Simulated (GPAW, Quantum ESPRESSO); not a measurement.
# C K ELNES/XANES of Mn3GeC (Pm-3m) from DFT

Do two independent programs agree on the C K edge of Mn3GeC (Pm-3m)? The same cell and functional are run with XSpectra and with GPAW.

Calculated with Quantum ESPRESSO 7.5; core-hole supercells, plane-wave PAW LDA (first program; GPAW 26.7.0 follows as the second).

Most raw output is cut from this account.

**1. Set-up**

The structure is cubic, space group Pm-3m (No. 221). Conventional cell: a = 3.793 Å, b = 3.793 Å, c = 3.793 Å, α = 90.00°, β = 90.00°, γ = 90.00°. Nearest to Ge lie 12 Mn at 2.68 Å. Mn has 2 C at 1.90 Å and 8 Mn at 2.68 Å and 4 Ge at 2.68 Å nearest. C has 6 Mn at 1.90 Å nearest. Farther neighbours are not listed.

Structure file:

```cif
data_structure
_symmetry_space_group_name_H-M 'Pm-3m'
_symmetry_Int_Tables_number 221
_cell_length_a 3.7934
_cell_length_b 3.7934
_cell_length_c 3.7934
_cell_angle_alpha 90.000
_cell_angle_beta 90.000
_cell_angle_gamma 90.000
_cell_volume 54.58
loop_
_atom_site_label
_atom_site_type_symbol
_atom_site_symmetry_multiplicity
_atom_site_Wyckoff_symbol
_atom_site_fract_x
_atom_site_fract_y
_atom_site_fract_z
_atom_site_occupancy
Ge1 Ge 1 a 0.00000 0.00000 0.00000 1
Mn1 Mn 3 c 0.50000 0.50000 0.00000 1
C1 C 1 b 0.50000 0.50000 0.50000 1
```

**2. The field without a hole (Quantum ESPRESSO)**

A plain self-consistent run shows whether there is a gap and which moments survive; both decide the set-up of the core-hole run.

scf.in

```
&control
   calculation='scf', prefix='x', pseudo_dir='../pp', outdir='tmp', tprnfor=.true.
/
&system
   ibrav=0, nat=5, ntyp=3, nbnd=39
   ecutwfc=57, ecutrho=560
   occupations='smearing', smearing='mv', degauss=0.015
   nspin=2
   starting_magnetization(2)=0.40
/
&electrons
   conv_thr=5.0e-08, electron_maxstep=120
   mixing_beta=0.3, mixing_mode='local-TF'
/
ATOMIC_SPECIES
Ge 1.0 Ge.lda-n-kjpaw.UPF
Mn 1.0 Mn.lda-spn-kjpaw.UPF
C3 1.0 C.lda-n-kjpaw.UPF
CELL_PARAMETERS angstrom
  3.79336200 0.00000000 0.00000000
  0.00000000 3.79336200 0.00000000
  0.00000000 0.00000000 3.79336200
ATOMIC_POSITIONS crystal
Ge   0.00000000 0.00000000 0.00000000
Mn   0.50000000 0.50000000 0.00000000
Mn   0.00000000 0.50000000 0.50000000
Mn   0.50000000 0.00000000 0.50000000
C3   0.50000000 0.50000000 0.50000000
K_POINTS automatic
7 7 7 0 0 0
```

Ge.lda-n-kjpaw.ld1.in

```
&input
   title='Ge', zed=32., rel=1, iswitch=3, dft='PZ',
   config='[Ar] 4s2 4p2 3d10 4d-1'
/
&inputp
   file_pseudopw='Ge.lda-n-kjpaw.UPF', author='',
   lpaw=.true.,
   pseudotype=3,
   lloc=2,
   which_augfun='PSQ',
   rmatch_augfun_nc=.true.,
   nlcc=.true.,
   new_core_ps=.true.,
   rcore=1.8,
   tm=.true.,
   lgipaw_reconstruction=.true., use_paw_as_gipaw=.true.
/
5
4S  1  0  2.00  0.00  1.50  1.70  0.0
4S  1  0  0.00  0.30  1.50  1.70  0.0
4P  2  1  2.00  0.00  1.50  2.00  0.0
4P  2  1  0.00  0.30  1.50  2.00  0.0
4D  3  2 -2.00  0.50  2.20  2.20  0.0
```

Mn.lda-spn-kjpaw.ld1.in

```
&input
   title='Mn', zed=25., rel=1, iswitch=3, dft='PZ',
   config='[Ar] 4s2 4p0 3d5'
/
&inputp
   file_pseudopw='Mn.lda-spn-kjpaw.UPF', author='',
   lpaw=.true.,
   pseudotype=3,
   lloc=-1,
   rcloc=1.4,
   which_augfun='PSQ',
   rmatch_augfun_nc=.true.,
   nlcc=.true.,
   new_core_ps=.true.,
   rcore=0.8,
   tm=.true.,
   lgipaw_reconstruction=.true., use_paw_as_gipaw=.true.
/
6
3S  1  0  2.00  0.00  0.65  1.40  0.0
4S  2  0  2.00  0.00  0.65  1.40  0.0
3P  2  1  6.00  0.00  0.85  1.30  0.0
4P  3  1  0.00  7.00  0.85  1.30  0.0
3D  3  2  5.00  0.00  1.00  1.55  0.0
3D  3  2  0.00  0.05  1.00  1.55  0.0
```

C.lda-n-kjpaw.ld1.in

```
&input
   title='C', zed=6., rel=1, iswitch=3, dft='PZ',
   config='[He] 2s2 2p2'
/
&inputp
   file_pseudopw='C.lda-n-kjpaw.UPF', author='',
   lpaw=.true.,
   pseudotype=3,
   lloc=-1,
   rcloc=0.9,
   which_augfun='PSQ',
   rmatch_augfun_nc=.true.,
   nlcc=.true.,
   new_core_ps=.true.,
   rcore=0.7,
   tm=.true.,
   lgipaw_reconstruction=.true., use_paw_as_gipaw=.true.
/
4
2S  1  0  2.00  0.00  1.00  1.20  0.0
2S  1  0  0.00  3.00  1.00  1.20  0.0
2P  2  1  2.00  0.00  0.90  1.40  0.0
2P  2  1  0.00  0.05  0.90  1.40  0.0
```

Run with:

```sh
OMP_NUM_THREADS=1 mpirun --oversubscribe --bind-to none -np 4 pw.x -nk 4 -in scf.in > scf.out
```

The job ended after 24 s (4 MPI ranks of Arm Neoverse V2, shared host; peak memory 0.19 GiB; 94 s of CPU time).

Absorbing atoms carry a label of their own (element plus a letter or digit), as the spectrum program needs them as separate species.

The mesh shows no gap, so the system is treated as a metal and the core electron is put at the Fermi level (neutral cell).

Site moments (μB): -0.07, 0.84, 0.84, 0.84, -0.07.

**3. Spectrum without a core hole, C atom 5 (Quantum ESPRESSO)**

Without a hole the spectrum is the empty density of states of the right symmetry on the absorber, weighted by matrix elements. It needs only the small cell and serves as the baseline.

The absorber has 6 Mn at 1.90 Å (octahedral, site symmetry m-3m).

xspectra.in

```
&input_xspectra
   calculation='xanes_dipole', edge='K'
   prefix='x', outdir='tmp', xiabs=3, xe0=15.9246
   xonly_plot=.false., x_save_file='xanes.sav'
   xniter=3000, xcheck_conv=20, xerror=0.005
   xcoordcrys=.false., xepsilon(1)=1, xepsilon(2)=0, xepsilon(3)=0
/
&plot
   xnepoint=413, xemin=-10, xemax=45, terminator=.true., cut_occ_states=.true.
   xgamma=0.4
/
&pseudos
   filecore='../C.wfc'
/
&cut_occ
   cut_desmooth=0.1, cut_stepl=0.05, cut_stepu=0.05, cut_ierror=1e-5
/
8 8 8 0 0 0
```

Run with:

```sh
OMP_NUM_THREADS=1 mpirun --oversubscribe --bind-to none -np 4 xspectra.x -nk 4 -in xspectra.in > xspectra.out
```

Elapsed: 1.8 min, on 4 MPI ranks; peak memory 0.15 GiB.

The C K spectrum, C atom 5, no core hole (energy from the energy zero of the input (xe0, at the border of filled and empty states); intensity scaled to a mean of 1 over the first 20 eV; the points at xe0, where the cut of filled states can leave a spike, are interpolated):

```
E (eV)  intensity
 -2.00       0.05
 -1.25       0.07
 -0.50       0.12
  0.25       0.28
  1.00       0.75
  1.75       1.22
  2.50       1.51
  3.25       1.64
  4.00       1.33
  4.75       1.29
  5.50       0.98
  6.25       0.56
  7.00       0.63
  7.75       0.97
  8.50       1.49
  9.25       1.44
 10.00       1.24
 10.75       0.93
 11.50       0.72
 12.25       0.57
 13.00       0.68
 13.75       0.70
 14.50       1.06
 15.25       1.17
 16.00       1.23
 16.75       1.37
 17.50       1.30
 18.25       0.72
 19.00       0.65
 19.75       0.38
 20.50       0.33
 21.25       0.45
 22.00       0.69
 22.75       0.86
 23.50       1.06
 24.25       0.69
 25.00       0.71
 25.75       0.63
 26.50       0.49
 27.25       0.52
 28.00       0.57
 28.75       0.50
 29.50       0.55
 30.25       0.66
 31.00       0.53
 31.75       0.43
```

Main maxima below 24 eV (height): 2.9 eV (1.73), 8.7 eV (1.54), 15.4 eV (1.18), 16.4 eV (1.45), 17.2 eV (1.42) and 23.4 eV (1.06). A K edge sees empty p states; the first features are C p mixed into the empty d states of the Mn neighbours, and the broad ones above probably into the cations' higher empty bands.

**4. Another broadening**

The final state's lifetime shortens with energy, so measured features broaden above the edge; the saved Lanczos coefficients are redrawn with a width that grows.

xspectra_plot.in

```
&input_xspectra
   calculation='xanes_dipole', edge='K'
   prefix='x', outdir='tmp', xiabs=3, xe0=15.9246
   xonly_plot=.true., x_save_file='xanes.sav'
   xniter=3000, xcheck_conv=20, xerror=0.005
   xcoordcrys=.false., xepsilon(1)=1, xepsilon(2)=0, xepsilon(3)=0
/
&plot
   xnepoint=413, xemin=-10, xemax=45, terminator=.true., cut_occ_states=.true.
   gamma_mode='variable', gamma_energy(1)=4, gamma_energy(2)=25, gamma_value(1)=0.3, gamma_value(2)=2.5
/
&pseudos
   filecore='../C.wfc'
/
&cut_occ
   cut_desmooth=0.1, cut_stepl=0.05, cut_stepu=0.05, cut_ierror=1e-5
/
8 8 8 0 0 0
```

Run with:

```sh
OMP_NUM_THREADS=1 xspectra.x -in xspectra_plot.in > xspectra_plot.out
```

It took 9.5 s on 1 MPI rank; peak memory 0.11 GiB.

With a Lorentzian half width 0.3 eV up to 4 eV, rising linearly to 2.5 eV at 25 eV, the maxima are 2.9 eV (1.89), 4.4 eV (1.38), 8.8 eV (1.33), 16.3 eV (1.06) and 23.2 eV (0.71).

**5. Supercell without a hole, the energy reference (Quantum ESPRESSO)**

The photon energy needs a difference of total energies, so the cell and mesh of the coming hole run are first run without a hole.

scf.in

```
&control
   calculation='scf', prefix='x', pseudo_dir='../pp', outdir='tmp', tprnfor=.true.
/
&system
   ibrav=0, nat=10, ntyp=3, nbnd=77
   ecutwfc=57, ecutrho=560
   occupations='smearing', smearing='mv', degauss=0.015
   nspin=2
   starting_magnetization(2)=0.40
/
&electrons
   conv_thr=1.0e-07, electron_maxstep=120
   mixing_beta=0.3, mixing_mode='local-TF'
/
ATOMIC_SPECIES
Ge 1.0 Ge.lda-n-kjpaw.UPF
Mn 1.0 Mn.lda-spn-kjpaw.UPF
C 1.0 C.lda-n-kjpaw.UPF
CELL_PARAMETERS angstrom
  3.79336200 0.00000000 3.79336200
  0.00000000 3.79336200 3.79336200
  0.00000000 -3.79336200 3.79336200
ATOMIC_POSITIONS crystal
Ge   0.00000000 0.00000000 0.00000000
Ge   0.00000000 0.50000000 0.50000000
Mn   0.50000000 0.00000000 0.50000000
Mn   0.50000000 0.50000000 0.00000000
Mn   0.00000000 0.50000000 0.00000000
Mn   0.00000000 0.00000000 0.50000000
Mn   0.50000000 0.00000000 0.00000000
Mn   0.50000000 0.50000000 0.50000000
C    0.50000000 0.25000000 0.75000000
C    0.50000000 0.75000000 0.25000000
K_POINTS automatic
7 7 7 0 0 0
```

Run with:

```sh
OMP_NUM_THREADS=1 mpirun --oversubscribe --bind-to none -np 4 pw.x -nk 4 -in scf.in > scf.out
```

It took 2.1 min on 4 MPI ranks; peak memory 0.39 GiB; 8.5 min of CPU time.

Reference energy: -304956.780 eV with the cores included.

**6. The atom with a core hole (Quantum ESPRESSO)**

The final state has one core electron fewer, so a PAW data set is made for an atom with that hole.

C.lda-n-kjpaw-1sch.ld1.in

```
&input
   title='C', zed=6., rel=1, iswitch=3, dft='PZ',
   config='1s1 2s2 2p3'
/
&inputp
   file_pseudopw='C.lda-n-kjpaw-1sch.UPF', author='',
   lpaw=.true.,
   pseudotype=3,
   lloc=-1,
   rcloc=0.9,
   which_augfun='PSQ',
   rmatch_augfun_nc=.true.,
   nlcc=.true.,
   new_core_ps=.true.,
   rcore=0.7,
   tm=.true.,
   zval=5,
   lgipaw_reconstruction=.true., use_paw_as_gipaw=.true.
/
4
2S  1  0  2.00  0.00  1.00  1.20  0.0
2S  1  0  0.00  3.00  1.00  1.20  0.0
2P  2  1  3.00  0.00  0.90  1.40  0.0
2P  2  1  0.00  0.05  0.90  1.40  0.0
```

Run with:

```sh
ld1.x < C.lda-n-kjpaw-1sch.ld1.in > C.lda-n-kjpaw-1sch.ld1.out
```

The job ended after 0.63 s (1 MPI rank; peak memory 0.12 GiB).

Removing the core electron and adding it to the valence shell costs the free atom 287.2 eV.

**7. Supercell with XCH, C atom 5 (Quantum ESPRESSO)**

The holes are 5.4 Å apart. The excited electron is kept in the cell, where it fills the lowest empty states and screens the hole.

Edit scf.in of step 5 so:

```diff
@@ -4,3 +4,3 @@
 &system
-   ibrav=0, nat=10, ntyp=3, nbnd=77
+   ibrav=0, nat=10, ntyp=4, nbnd=78
    ecutwfc=57, ecutrho=560
@@ -17,2 +17,3 @@
 Mn 1.0 Mn.lda-spn-kjpaw.UPF
+C0 1.0 C.lda-n-kjpaw-1sch.UPF
 C 1.0 C.lda-n-kjpaw.UPF
@@ -31,3 +32,3 @@
 Mn   0.50000000 0.50000000 0.50000000
-C    0.50000000 0.25000000 0.75000000
+C0   0.50000000 0.25000000 0.75000000
 C    0.50000000 0.75000000 0.25000000
```

Run with:

```sh
OMP_NUM_THREADS=1 mpirun --oversubscribe --bind-to none -np 4 pw.x -nk 4 -in scf.in > scf.out
```

Wall time 2.5 min (4 MPI ranks); peak memory 0.4 GiB; 10 min of CPU time.

Energy with the hole: -304670.680 eV, cores included.

**8. Spectrum with XCH, C atom 5 (Quantum ESPRESSO)**

The Lanczos recursion gives the spectrum without computing empty bands; each polarisation needs a run of its own on the full k mesh. xe0 is set between filled and empty states, and states below it are cut, here at the Fermi level, which holds the excited electron. The file of filecore holds the core orbital, taken from the hole-free data set.

Edit xspectra.in of step 3 so:

```diff
@@ -2,3 +2,3 @@
    calculation='xanes_dipole', edge='K'
-   prefix='x', outdir='tmp', xiabs=3, xe0=15.9246
+   prefix='x', outdir='tmp', xiabs=3, xe0=16.1281
    xonly_plot=.false., x_save_file='xanes.sav'
```

Run with:

```sh
OMP_NUM_THREADS=1 mpirun --oversubscribe --bind-to none -np 4 xspectra.x -nk 4 -in xspectra.in > xspectra.out
```

Run time: 12 min. Hardware: 4 MPI ranks; peak memory 0.27 GiB; 47 min of CPU time.

The C K spectrum, C atom 5, excited-electron core hole (neutral cell) (energy from the energy zero of the input (xe0, at the border of filled and empty states); intensity scaled to a mean of 1 over the first 20 eV; the points at xe0, where the cut of filled states can leave a spike, are interpolated):

```
E (eV)  intensity
  -2.0       0.08
  -1.5       0.11
  -1.0       0.15
  -0.5       0.24
   0.0       0.56
   0.5       1.08
   1.0       1.77
   1.5       2.16
   2.0       2.16
   2.5       1.84
   3.0       1.32
   3.5       1.22
   4.0       1.30
   4.5       1.08
   5.0       0.87
   5.5       0.61
   6.0       0.50
   6.5       0.65
   7.0       0.89
   7.5       1.26
   8.0       1.54
   8.5       1.55
   9.0       1.50
   9.5       1.08
  10.0       0.72
  10.5       0.63
  11.0       0.65
  11.5       0.58
  12.0       0.54
  12.5       0.57
  13.0       0.66
  13.5       0.91
  14.0       1.11
  14.5       1.19
  15.0       1.15
  15.5       1.12
  16.0       1.20
  16.5       1.14
  17.0       0.88
  17.5       0.62
  18.0       0.47
  18.5       0.40
  19.0       0.36
  19.5       0.29
  20.0       0.29
  20.5       0.37
  21.0       0.49
  21.5       0.62
  22.0       0.77
  22.5       0.94
  23.0       0.89
  23.5       0.64
  24.0       0.55
  24.5       0.57
  25.0       0.52
  25.5       0.50
  26.0       0.46
  26.5       0.50
  27.0       0.51
  27.5       0.56
  28.0       0.48
  28.5       0.50
  29.0       0.56
  29.5       0.52
  30.0       0.46
  30.5       0.38
  31.0       0.35
  31.5       0.40
  32.0       0.50
```

Main maxima below 24 eV (height): 1.7 eV (2.20), 3.9 eV (1.31), 8.3 eV (1.58), 14.6 eV (1.19), 15.9 eV (1.20) and 22.6 eV (0.95). 

The total-energy difference is 286.10 eV. One term is added: -6.67 eV, since the hole is spin-paired here and a spin-polarised one costs that much less in the free atom (computed apart). The photon energy is then 279.43 eV. The functional leaves an error in such absolute values: in the free atom LDA prices this hole 2.9 eV below PBE (computed apart), and PBE is itself good to a few eV.

**9. Another broadening**

Edit xspectra_plot.in of step 4 so:

```diff
@@ -2,3 +2,3 @@
    calculation='xanes_dipole', edge='K'
-   prefix='x', outdir='tmp', xiabs=3, xe0=15.9246
+   prefix='x', outdir='tmp', xiabs=3, xe0=16.1281
    xonly_plot=.true., x_save_file='xanes.sav'
```

Run with:

```sh
OMP_NUM_THREADS=1 xspectra.x -in xspectra_plot.in > xspectra_plot.out
```

Run time: 13 s. Hardware: 1 MPI rank; peak memory 0.11 GiB.

With a Lorentzian half width 0.3 eV up to 4 eV, rising linearly to 2.5 eV at 25 eV, the maxima are 1.6 eV (2.33), 3.9 eV (1.37), 8.3 eV (1.37), 14.8 eV (0.96) and 22.6 eV (0.62).

**10. Ground state of the crystal (GPAW)**

The second program starts from its own ground state, on the same cell and functional.

scf.py

```python
import numpy as np
from ase import Atoms
from ase.parallel import parprint, paropen
from gpaw import GPAW, PW, FermiDirac, Mixer, MixerDif, setup_paths
from gpaw.test import gen
setup_paths.insert(0, '.')
gen('C', name='nch1s', xcname='LDA', corehole=(1, 0, 0), write_xml=True)
from gpaw.mpi import world
world.barrier()

atoms = Atoms('GeMn3C',
    cell=[[3.793362, 0, 0],
     [0, 3.793362, 0],
     [0, 0, 3.793362]],
    scaled_positions=[[0, 0, 0],
     [0.5, 0.5, 0],
     [0, 0.5, 0.5],
     [0.5, 0, 0.5],
     [0.5, 0.5, 0.5]],
    magmoms=[0.0, 4.0, 4.0, 4.0, 0.0],
    pbc=True)
atoms.calc = calc = GPAW(legacy_gpaw=True, mode=PW(500), xc='LDA', setups={4: 'nch1s'},
    kpts={'size': (7, 7, 7), 'gamma': True}, occupations=FermiDirac(0.05),
    charge=0, mixer=MixerDif(0.05, 8, 50), maxiter=150,
    convergence={'density': 0.0001}, txt='scf.txt')
energy = atoms.get_potential_energy() + calc.get_reference_energy()
ef = calc.get_fermi_level()
out = dict(energy=energy, fermi=ef, forces=atoms.get_forces().tolist(), magmoms=atoms.get_magnetic_moments().tolist())
parprint(f'all-electron energy {energy:.4f} eV, Fermi level {ef:.4f} eV')
ev = np.array([[calc.get_eigenvalues(k, s) for k in range(len(calc.get_ibz_k_points()))] for s in range(calc.get_number_of_spins())])
out['homo'], out['lumo'], out['counts'] = ev[ev < ef].max(), ev[ev > ef].min(), sorted(set((ev < ef).sum((0, 2)).tolist()))
out['filled'] = (ev[:, 0] < ef).sum(1).tolist()
import json
with paropen('out.json', 'w') as f:
    json.dump(out, f)
```

Run with:

```sh
OMP_NUM_THREADS=1 mpirun -n 4 gpaw python scf.py
```

The mesh shows no gap, so the system is treated as a metal and the core electron is put at the Fermi level (neutral cell).

Site moments (μB): -0.05, 0.96, 0.96, 0.96, -0.05.

(Part 1 of 2 ends here.)

[Logs are printed without paths, hosts, clocks, repeated set-up lines and the standing remarks that a program may print on its own settings, such as how far it seeks lower states.]

[Hosts, paths, dates, database ids (printed as entryN), source tags and the programs' standing remarks are cut or masked in the printed files.]

[Lists of maxima count a maximum above −3 eV only where it reaches 4 % of the highest in the window and stands out from its surroundings by 2 % of it (1.5 % where it reaches 55 %); shoulders and weaker maxima are passed over, and of the rest the first, up to two pre-edge ones and the few strongest are named.]
